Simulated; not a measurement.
**The 1T-HfS2 bilayer (AA) between two gates**

Aim: charge, voltage and capacitance of the 1T-HfS2 bilayer (AA) in a field-effect set-up.

Program: an electronic-structure code. Level of theory: plane-wave DFT, PBE-D3(BJ), built-in PAW. Results are calculated unless marked as measured.

### Step 1. Set-up

The cell holds 6 atoms: 4 S and 2 Hf. Cell: a = 3.640 Å, b = 3.640 Å, c = 49.824 Å, α = 90.0°, β = 90.0°, γ = 120.0°. Regions: layer 1: 1T-HfS2, 3 atoms (2 S and 1 Hf); layer 2: 1T-HfS2, 3 atoms (2 S and 1 Hf). Vacuum lies along c.

### Step 2. Relaxation

The starting cell is a guess, so the in-plane lattice and the atoms are relaxed first, with the slab cut off from its images along the normal.

input.yaml

```yaml
crystal:
  lattice:
    - [3.64, 0.0, 0.0]
    - [-1.82, 3.1523324698, 0.0]
    - [0.0, 0.0, 49.824318383]
  atoms:
    - { symbol: S, position: [0.6666666667, 0.3333333333, 0.4054245127] }
    - { symbol: Hf, position: [0.0, 0.0, 0.437659366] }
    - { symbol: S, position: [0.3333333333, 0.6666666667, 0.4698942194] }
    - { symbol: S, position: [0.6666666667, 0.3333333333, 0.5301057806] }
    - { symbol: Hf, position: [0.0, 0.0, 0.562340634] }
    - { symbol: S, position: [0.3333333333, 0.6666666667, 0.5945754873] }
  periodic: [true, true, false]
kpoints:
  mp_grid: { grid: [12, 12, 1] }
hamiltonian:
  xc: pbe
  dispersion: d3bj
scf:
  occupations: { method: fermi_dirac, width: 0.05 }
  convergence: { dr2_threshold: 1.0e-09 }
relax:
  f_tol: 0.004
  max_steps: 90
  cell: {}
output:
  write_potential: true
  write_density: true
  volumetric_format: npy
```

Run with:

```
> dft run input.yaml --threads 4 --pin off --max-ram 6144MiB --backend cpu --events-out ev --progress --plain --runs-dir out
```

Numbers of over 12 decimals in the logs are rounded to 6 here.

Log:

```text
Warning: relax.cell: scf.convergence.dr2_threshold = 1e-9 eV is looser than the 1.59022901987e-10 eV advised for a relaxation that steers and ends on the stress (1e-10 eV for each atom of the cell: 6, times the square of relax.cell.stress_2d_tol = 0.05 N/m over 19.4 Å (the atoms' height at the walk's start and 5 Å past either face), 2.574e-2 GPa, over a crystal's default 0.05). What an SCF threshold leaves in a stress goes as its square root, and in the free energy as the threshold itself, and one threshold admits the most on a small cell: [figures from the program's tests cut] Set scf.convergence.dr2_threshold to 1.59022901987e-10 eV or tighter. [rest of the remark cut]
Engine: dft, aarch64-unknown-linux-gnu
Pseudopotentials: kind: paw
Pseudopotential: S, paw, valence charge 6, recommended cutoff 420 eV (normal), S.paw
Pseudopotential: Hf, paw, valence charge 26, recommended cutoff 420 eV (normal), Hf.paw
Functional definition: PBE
  parameter kappa = 0.804
  parameter beta = 0.066725
  exchange = pbe_x(kappa = kappa, mu = beta*pi^2/3)
  correlation = pbe_c(beta = beta)
Crystal: 6 atoms, lattice volume = 571.709 Å³
Basis set: ecut = 420 eV, 11003 PW (Γ), exchange–correlation on 50×50×720 points (8 copies of the dense FFT grid, shifted against one another)
Bands: 46, of which v1, the nominal top of the filled ones, is band 38 counted from 1 (37 counted from 0)
Symmetry: 12 space group operations
Space group: P-3m1 (ITA 164), of the structure as read, at distance tolerance 8.3e-5 Å
k-points: 19 of 144
Non-local potential: S, projectors of the file, l = 0: 2, l = 1: 2, l = 2: 2
Non-local potential: Hf, projectors of the file, l = 0: 3, l = 1: 2, l = 2: 2, l = 3: 3
PAW form: soft (Blöchl's): semilocal exchange-correlation on the pseudo side does not see the compensation charge
PAW one-centre angular grid: S, 110 points (default); XC on 64 Gauss nodes
PAW one-centre angular grid: Hf, 590 points (default); XC on 64 Gauss nodes
Initial density: superposition of atomic densities (neutral atoms: chi_scale 0, normalization atom), corrected by the library's trained network
Initial wavefunctions: pseudopotential atomic-orbital guess
Functional: x = pbe(κ = 0.804, μ = 0.219515), c = pbe(β = 0.066725)
SCF iter   1: F=—  HF=-35061.425639 eV  |F-HF|=—  |Δ(HF+E_count)|=         —  Δρ=7.61e-4  dr2=7.31e-3  ethr=1.77e-3  ⟨swp⟩=10.7  Hψ=4826  notcnv=0  defer=6
preconditioner: auto → Resta (q_TF=auto, 1.949 Å⁻¹)  ε∞=2.1  [insulator: Δε(μ)=0.763 eV  Ē_g=11.515 eV  σ=0.050 eV  W_gap=1.00  n_scr=30 (ndim 8)  ℏωp=12.0 eV  f_vac=0.743  D(μ)=0.00/eV (n_scr^D=0)  ε∞_Penn≈2.1  vacuum switching on, ρ_ref=9.6e-3 e/Å³]
SCF iter   2: F=—  HF=-35061.428250 eV  |F-HF|=—  |Δ(HF+E_count)|=   2.61e-3  Δρ=5.34e-4  dr2=8.98e-3  ethr=9.62e-6  ⟨swp⟩=4.0  Hψ=2758  notcnv=0  defer=44
SCF iter   3: F=—  HF=-35061.427734 eV  |F-HF|=—  |Δ(HF+E_count)|=   5.16e-4  Δρ=3.02e-4  dr2=1.43e-3  ethr=9.62e-6  ⟨swp⟩=2.4  Hψ=1070  notcnv=0  defer=44
SCF iter   4: F=—  HF=-35061.428053 eV  |F-HF|=—  |Δ(HF+E_count)|=   3.18e-4  Δρ=1.20e-4  dr2=9.42e-5  ethr=1.88e-6  ⟨swp⟩=2.9  Hψ=1180  notcnv=0  defer=44
SCF iter   5: F=—  HF=-35061.428353 eV  |F-HF|=—  |Δ(HF+E_count)|=   3.00e-4  Δρ=3.27e-5  dr2=1.46e-5  ethr=1.24e-7  ⟨swp⟩=3.4  Hψ=1797  notcnv=0  defer=44
SCF iter   6: F=—  HF=-35061.428361 eV  |F-HF|=—  |Δ(HF+E_count)|=   7.76e-6  Δρ=1.35e-5  dr2=9.41e-7  ethr=1.92e-8  ⟨swp⟩=3.0  Hψ=1645  notcnv=0  defer=44
SCF iter   7: F=—  HF=-35061.428414 eV  |F-HF|=—  |Δ(HF+E_count)|=   5.31e-5  Δρ=3.90e-6  dr2=7.18e-8  ethr=1.24e-9  ⟨swp⟩=2.9  Hψ=1732  notcnv=0  defer=44
SCF iter   8: F=—  HF=-35061.428414 eV  |F-HF|=—  |Δ(HF+E_count)|=   1.28e-7  Δρ=7.58e-7  dr2=3.60e-9  ethr=9.45e-11  ⟨swp⟩=3.1  Hψ=1830  notcnv=0  defer=44
SCF iter   9: F=—  HF=-35061.428414 eV  |F-HF|=—  |Δ(HF+E_count)|=   1.61e-8  Δρ=4.76e-7  dr2=1.05e-9  ethr=1.32e-12  ⟨swp⟩=11.9  Hψ=7779  notcnv=0
SCF iter  10: F=-35061.428414 eV  HF=-35061.428414 eV  |F-HF|=8.00e-10  |Δ(HF+E_count)|=   1.06e-8  Δρ=1.18e-7  dr2=8.99e-11  ethr=1.32e-12  ⟨swp⟩=9.9  Hψ=6313  notcnv=0
SCF 1 converged in 10 iterations: F = -35061.428414 eV  dr2 = 8.99e-11
  greatest PAW one-centre occupation: 0.999 electrons in one spin orbital (limit 2), on the Hf atom at site 4 (counted from 0), in its partial waves of l = 0
relax step   1: F+E_penalty+E_count = -35061.42841428 eV  Δ(F+E_penalty+E_count) = +0.000e0 eV  max|allowed force component| = 1.752e0 eV/Å  Δτ_max = 0.0000 Å  P = -8.290 N/m  Ω = 571.709 Å³  fix = [c, alpha, beta]  reactions: c -0.000 N/m  (10 SCF iters, accepted)
Crystal: 6 atoms, lattice volume = 564.605 Å³
Basis set: ecut = 420 eV, 10895 PW (Γ), exchange–correlation on 50×50×720 points (8 copies of the dense FFT grid, shifted against one another)
Initial density: handed on by an earlier stage of this run
Initial wavefunctions: those handed on with the density
iter 1 solved again at ethr=7.32e-4 eV; its pass at ethr=3.10e-3 eV (dr2=5.57e-1 eV) is discarded
SCF iter   1: F=—  HF=-35062.112858 eV  |F-HF|=—  |Δ(HF+E_count)|=         —  Δρ=5.58e-3  dr2=6.71e-1  ethr=7.32e-4  ⟨swp⟩=2.4  Hψ=5850  notcnv=0
eigensolver tolerance schedule calibrated: the retry pair's looser diagonalisation under-reported the residual by θ = 0.17 (0.27/decade); ethr = c·dr2/N_el runs at the constant in force after the calibration composes with the one it found (an armed cap, an earlier calibration), c = 1.4e-2
preconditioner: auto → Resta (q_TF=auto, 1.953 Å⁻¹)  ε∞=2.1  [insulator: Δε(μ)=1.150 eV  Ē_g=11.757 eV  σ=0.050 eV  W_gap=1.00  n_scr=30 (ndim 8)  ℏωp=12.1 eV  f_vac=0.751  D(μ)=0.00/eV (n_scr^D=0)  ε∞_Penn≈2.1  vacuum switching on, ρ_ref=1.0e-2 e/Å³]
SCF iter   2: F=—  HF=-35061.981616 eV  |F-HF|=—  |Δ(HF+E_count)|=   1.31e-1  Δρ=2.66e-3  dr2=8.48e-2  ethr=1.19e-4  ⟨swp⟩=6.3  Hψ=2955  notcnv=0
SCF iter   3: F=—  HF=-35061.961181 eV  |F-HF|=—  |Δ(HF+E_count)|=   2.04e-2  Δρ=1.08e-3  dr2=7.54e-3  ethr=1.51e-5  ⟨swp⟩=3.8  Hψ=2410  notcnv=0  defer=6
SCF iter   4: F=—  HF=-35061.960039 eV  |F-HF|=—  |Δ(HF+E_count)|=   1.14e-3  Δρ=4.22e-4  dr2=2.65e-3  ethr=1.34e-6  ⟨swp⟩=3.5  Hψ=2159  notcnv=0  defer=6
SCF iter   5: F=—  HF=-35061.959785 eV  |F-HF|=—  |Δ(HF+E_count)|=   2.54e-4  Δρ=2.05e-4  dr2=9.56e-4  ethr=4.71e-7  ⟨swp⟩=3.7  Hψ=1946  notcnv=0  defer=6
SCF iter   6: F=—  HF=-35061.959705 eV  |F-HF|=—  |Δ(HF+E_count)|=   8.02e-5  Δρ=8.79e-5  dr2=3.69e-5  ethr=1.70e-7  ⟨swp⟩=3.8  Hψ=2085  notcnv=0  defer=6
SCF iter   7: F=—  HF=-35061.959785 eV  |F-HF|=—  |Δ(HF+E_count)|=   8.07e-5  Δρ=3.07e-5  dr2=4.92e-6  ethr=6.55e-9  ⟨swp⟩=3.4  Hψ=2063  notcnv=0  defer=6
[...]
SCF iter   2: F=—  HF=-35062.044275 eV  |F-HF|=—  |Δ(HF+E_count)|=   1.56e-2  Δρ=3.14e-3  dr2=1.57e-1  ethr=3.27e-4  ⟨swp⟩=4.6  Hψ=1832  notcnv=0
SCF iter   3: F=—  HF=-35062.034098 eV  |F-HF|=—  |Δ(HF+E_count)|=   1.02e-2  Δρ=2.53e-3  dr2=6.90e-2  ethr=2.07e-4  ⟨swp⟩=4.3  Hψ=1710  notcnv=0
SCF iter   4: F=—  HF=-35062.030167 eV  |F-HF|=—  |Δ(HF+E_count)|=   3.93e-3  Δρ=1.05e-3  dr2=9.11e-3  ethr=9.07e-5  ⟨swp⟩=2.6  Hψ=1357  notcnv=0  defer=22
SCF iter   5: F=—  HF=-35062.029804 eV  |F-HF|=—  |Δ(HF+E_count)|=   3.62e-4  Δρ=3.37e-4  dr2=4.30e-4  ethr=1.20e-5  ⟨swp⟩=3.1  Hψ=1650  notcnv=0  defer=22
SCF iter   6: F=—  HF=-35062.029912 eV  |F-HF|=—  |Δ(HF+E_count)|=   1.08e-4  Δρ=8.99e-5  dr2=6.06e-5  ethr=5.65e-7  ⟨swp⟩=3.2  Hψ=2048  notcnv=0  defer=23
SCF iter   7: F=—  HF=-35062.030005 eV  |F-HF|=—  |Δ(HF+E_count)|=   9.22e-5  Δρ=3.02e-5  dr2=3.27e-6  ethr=7.98e-8  ⟨swp⟩=2.9  Hψ=1965  notcnv=0  defer=23
SCF iter   8: F=—  HF=-35062.030060 eV  |F-HF|=—  |Δ(HF+E_count)|=   5.51e-5  Δρ=2.05e-5  dr2=2.21e-6  ethr=4.31e-9  ⟨swp⟩=2.9  Hψ=1842  notcnv=0  defer=23
SCF iter   9: F=—  HF=-35062.030059 eV  |F-HF|=—  |Δ(HF+E_count)|=   6.03e-7  Δρ=5.02e-6  dr2=1.32e-7  ethr=2.91e-9  ⟨swp⟩=2.7  Hψ=1746  notcnv=0  defer=23
SCF iter  10: F=—  HF=-35062.030059 eV  |F-HF|=—  |Δ(HF+E_count)|=   3.84e-8  Δρ=6.76e-7  dr2=4.40e-9  ethr=1.73e-10  ⟨swp⟩=3.0  Hψ=2001  notcnv=0  defer=23
SCF iter  11: F=-35062.030059 eV  HF=-35062.030059 eV  |F-HF|=2.62e-10  |Δ(HF+E_count)|=   1.67e-9  Δρ=1.89e-7  dr2=8.73e-10  ethr=1.32e-12  ⟨swp⟩=12.7  Hψ=7755  notcnv=0
SCF 3 converged in 11 iterations: F = -35062.030059 eV  dr2 = 8.73e-10
relax step   3: F+E_penalty+E_count = -35062.03005910 eV  Δ(F+E_penalty+E_count) = -7.027e-2 eV  max|allowed force component| = 5.960e-2 eV/Å  Δτ_max = 0.1917 Å  P = -0.584 N/m  Ω = 564.592 Å³  energy of the carried Pulay correction = +2.101e-4 eV  fix = [c, alpha, beta]  reactions: c -0.000 N/m  (11 SCF iters, accepted)
[...]
relax step   4: F+E_penalty+E_count = -35062.02275428 eV  Δ(F+E_penalty+E_count) = +7.305e-3 eV  max|allowed force component| = 9.799e-2 eV/Å  Δτ_max = 0.1567 Å  P = +0.082 N/m  Ω = 562.532 Å³  energy of the carried Pulay correction = +2.714e-4 eV  fix = [c, alpha, beta]  (11 SCF iters, rejected (line search))
[...]
relax step   5: F+E_penalty+E_count = -35062.03392108 eV  Δ(F+E_penalty+E_count) = -3.862e-3 eV  max|allowed force component| = 1.395e-2 eV/Å  Δτ_max = 0.0471 Å  P = -0.011 N/m  Ω = 563.067 Å³  energy of the carried Pulay correction = +2.555e-4 eV  fix = [c, alpha, beta]  reactions: c -0.000 N/m  (11 SCF iters, accepted)
[...]
relax step   6: F+E_penalty+E_count = -35062.03419955 eV  Δ(F+E_penalty+E_count) = -2.785e-4 eV  max|allowed force component| = 1.432e-3 eV/Å  Δτ_max = 0.0138 Å  P = -0.007 N/m  Ω = 562.879 Å³  energy of the carried Pulay correction = +2.611e-4 eV  fix = [c, alpha, beta]  reactions: c -0.000 N/m  (8 SCF iters, accepted)
Initial wavefunctions: pseudopotential atomic-orbital guess (no wavefunctions were taken with the density)
iter 1 solved again at ethr=1.08e-7 eV; its pass at ethr=3.10e-3 eV (dr2=8.18e-5 eV) is discarded
SCF iter   1: F=—  HF=-35062.033967 eV  |F-HF|=—  |Δ(HF+E_count)|=         —  Δρ=6.83e-6  dr2=3.89e-8  ethr=1.08e-7  ⟨swp⟩=6.6  Hψ=9801  notcnv=0
SCF iter   2: F=—  HF=-35062.033918 eV  |F-HF|=—  |Δ(HF+E_count)|=   4.89e-5  Δρ=4.41e-6  dr2=4.74e-8  ethr=5.12e-11  ⟨swp⟩=5.1  Hψ=3419  notcnv=0
SCF iter   3: F=—  HF=-35062.033918 eV  |F-HF|=—  |Δ(HF+E_count)|=   2.85e-9  Δρ=2.19e-6  dr2=7.63e-9  ethr=5.12e-11  ⟨swp⟩=2.1  Hψ=1569  notcnv=0
SCF iter   4: F=—  HF=-35062.033918 eV  |F-HF|=—  |Δ(HF+E_count)|=   7.36e-9  Δρ=9.14e-7  dr2=4.20e-9  ethr=1.00e-11  ⟨swp⟩=3.1  Hψ=1890  notcnv=0
SCF iter   5: F=-35062.033918 eV  HF=-35062.033918 eV  |F-HF|=3.13e-10  |Δ(HF+E_count)|=  6.48e-10  Δρ=2.67e-7  dr2=1.72e-10  ethr=1.32e-12  ⟨swp⟩=15.1  Hψ=8418  notcnv=0
SCF 7 converged in 5 iterations: F = -35062.033918 eV  dr2 = 1.72e-10
relax step   7: F+E_penalty+E_count = -35062.03391789 eV  Δ(F+E_penalty+E_count) = +2.817e-4 eV  max|allowed force component| = 1.435e-3 eV/Å  Δτ_max = 0.0000 Å  P = -0.005 N/m  Ω = 562.879 Å³  fix = [c, alpha, beta]  reactions: c -0.000 N/m  stress off target by 4.60e-3 N/m on what of the cell is left free  SCF on the basis re-selected at this cell (its energy is not comparable with the rows above)  (5 SCF iters)
basis re-selected at this cell: Δ(F+E_penalty+E_count) = +2.817e-4 eV, ΔP = +0.002 N/m vs the last step (what re-selecting the basis moved, of the pressure what is left beyond the Pulay correction that the steps carried, after the strain that the cell walked since its last selection, with what the two solves' SCF thresholds leave and, on support functions, any second-order correction that the steps lacked; it is no m [...]
SCF converged after 5 iterations
Free energy (F): -35062.033918 eV
Harris-Foulkes:  -35062.033918 eV  (|F-HF|=3.13e-10)
Internal energy: -35062.033917 eV  (E = F + TS)
E sigma→0 (E₀):  -35062.033917 eV
Entropy (-TS):   -0.000001 eV (-0.000 meV/atom)
Fermi energy:    -5.774204 eV
--- Per-component energies (eV) ---
  E_band       = -1579.634496
  E_kinetic    = 1269.161951
  E_local      = -429405.522592  (includes V_loc(G=0)·N_el)
  E_nonlocal   = -2373.633043
  E_hartree    = 213491.005231
  E_xc         = -988.336458
  E_vxc        = -881.747610  (∫ρ·V_xc dr)
  E_paw        = -16254.931098  (= ΣΔE_a)
  E_vpaw       = 2830.097188  (= ΣTr[D̂ρ^β])
  E_aug_tail   = 0.000004  (compensation charges beyond the density's cutoff)
  E_ewald      = 199201.908990
  E_disp       = -1.686901  (pairwise vdW)
  E_smearing   = -0.000001  (= −TS)
  E_closure    = -0.000000  (closes the sum)
  Σ components = -35062.033918   (vs F -35062.033918, Δ=0.00e0)
--- Forces (eV/Å), atoms counted from 1 ---
  atom   1  S     -0.00000000     0.00000000     0.00124956
  atom   2  Hf     0.00000000     0.00000000     0.00143534
  atom   3  S      0.00000000     0.00000000     0.00015368
  atom   4  S      0.00000000     0.00000000    -0.00015368
  atom   5  Hf     0.00000000    -0.00000000    -0.00143534
  atom   6  S     -0.00000000     0.00000000    -0.00124956
  max |Σ_I F_I| component: 1.85e-17 eV/Å
--- 2D stress c σ (N/m, compression-positive) ---
       -0.004597      -0.000000       0.000000
       -0.000000      -0.004597       0.000000
        0.000000       0.000000      -0.000000
  P = ½ c Tr σ = -0.0046 N/m
--- Band table (eV; the first three rows and the last of 19) ---
  k-point 0: bands = [... 34 lower, -6.3996, -6.3996, -6.3150, -6.3150, -4.2986, -4.2986, -4.2716, -4.2716, ... 4 higher]
  k-point 1: bands = [... 34 lower, -6.8307, -6.6099, -6.5918, -6.5109, -4.2790, -4.2462, -4.0442, -4.0163, ... 4 higher]
  k-point 2: bands = [... 34 lower, -7.0883, -7.0023, -6.8881, -6.5596, -4.4423, -4.4214, -3.5123, -3.5016, ... 4 higher]
  k-point 18: bands = [... 34 lower, -8.3510, -8.1599, -8.1599, -8.0281, -3.5676, -3.4602, -2.8458, -2.8458, ... 4 higher]
  the weakly bound empty levels are not read free of the cell's end (no_gap_told)
--- Relaxed structure (6 steps of the walk, 5 accepted, 1 SCFs on fresh bases) ---
  F+E_penalty+E_count = -35062.03391789 eV   max|allowed force component| = 1.435e-3 eV/Å   (the final SCF, on the basis selected at the relaxed cell)
  cell:  # Å, volume = 562.8794 Å³
    - [3.611783, 0, 0]
    - [-1.805892, 3.127896, 0]
    - [0, 0, 49.824318383]
  atoms:
    - { symbol: S, position: [0.666667, 0.333333, 0.412599] }
    - { symbol: Hf, position: [-4.2585459543406214e-18, 0, 0.441863] }
    - { symbol: S, position: [0.333333, 0.666667, 0.471064] }
    - { symbol: S, position: [0.666667, 0.333333, 0.528936] }
    - { symbol: Hf, position: [4.258545954340621e-18, 0, 0.558137] }
    - { symbol: S, position: [0.333333, 0.666667, 0.587401] }
```

Run time: 2.1 min. Hardware: 4 threads of Arm Neoverse N1, shared host; peak memory 1.3 GiB.

Step by step:

| step | energy less that of the first step (eV) | largest force component (eV/Å) | volume (Å³) |
| --- | --- | --- | --- |
| 1 | 0.0000 | 1.7522 | 571.71 |
| 2 | -0.5314 | 0.5714 | 564.60 |
| 3 | -0.6016 | 0.0596 | 564.59 |
| 4 | -0.5943 | 0.0980 | 562.53 |
| 5 | -0.6055 | 0.0140 | 563.07 |
| 6 | -0.6058 | 0.0014 | 562.88 |
| 7* | -0.6055 | 0.0014 | 562.88 |

Relaxation steps marked * repeat the geometry before them on a plane-wave basis chosen anew for their cell, so energy and pressure can jump there. Relaxation step 4 was tried and not accepted.

The run keeps the 12 symmetry operations that it works with, so distortions that break them were not tested.

| cell as run | before | after | change |
| --- | --- | --- | --- |
| a (Å) | 3.640 | 3.612 | -0.8 % |
| b (Å) | 3.640 | 3.612 | -0.8 % |

The atoms that moved most (Å, along periodic axes as changes of fractional coordinates times the final cell, across vacuum about the mean position):

| atom | dx | dy | dz | length |
| --- | --- | --- | --- | --- |
| S1 | 0.000 | 0.000 | 0.357 | 0.357 |
| S6 | 0.000 | 0.000 | -0.357 | 0.357 |
| Hf5 | 0.000 | 0.000 | -0.209 | 0.209 |
| Hf2 | 0.000 | 0.000 | 0.209 | 0.209 |
| S4 | 0.000 | 0.000 | -0.058 | 0.058 |
| S3 | 0.000 | 0.000 | 0.058 | 0.058 |

Final coordinates:

```xyz
6
Lattice="3.6118 0.0000 0.0000 -1.8059 3.1279 0.0000 0.0000 0.0000 49.8243" Properties=species:S:1:pos:R:3
S     1.8059    1.0426   20.5575
Hf    0.0000    0.0000   22.0155
S     0.0000    2.0853   23.4705
S     1.8059    1.0426   26.3539
Hf    0.0000    0.0000   27.8088
S     0.0000    2.0853   29.2668
```

The lattice constant a goes from 3.640 to 3.612 Å.

[end of part 1 of 3]

[Logs are printed without paths, hosts, clocks, repeated set-up lines and the standing remarks that a program may print on its own settings, such as how far it seeks lower states.]

[Hosts, paths, dates, database ids (printed as entryN), source tags and the programs' standing remarks are cut or masked in the printed files.]

[Maps of the electrostatic potential energy from the program leave out the sawtooth potential of an applied field or a dipole correction, so their vacuum need not be flat; planar profiles and work functions include it.]
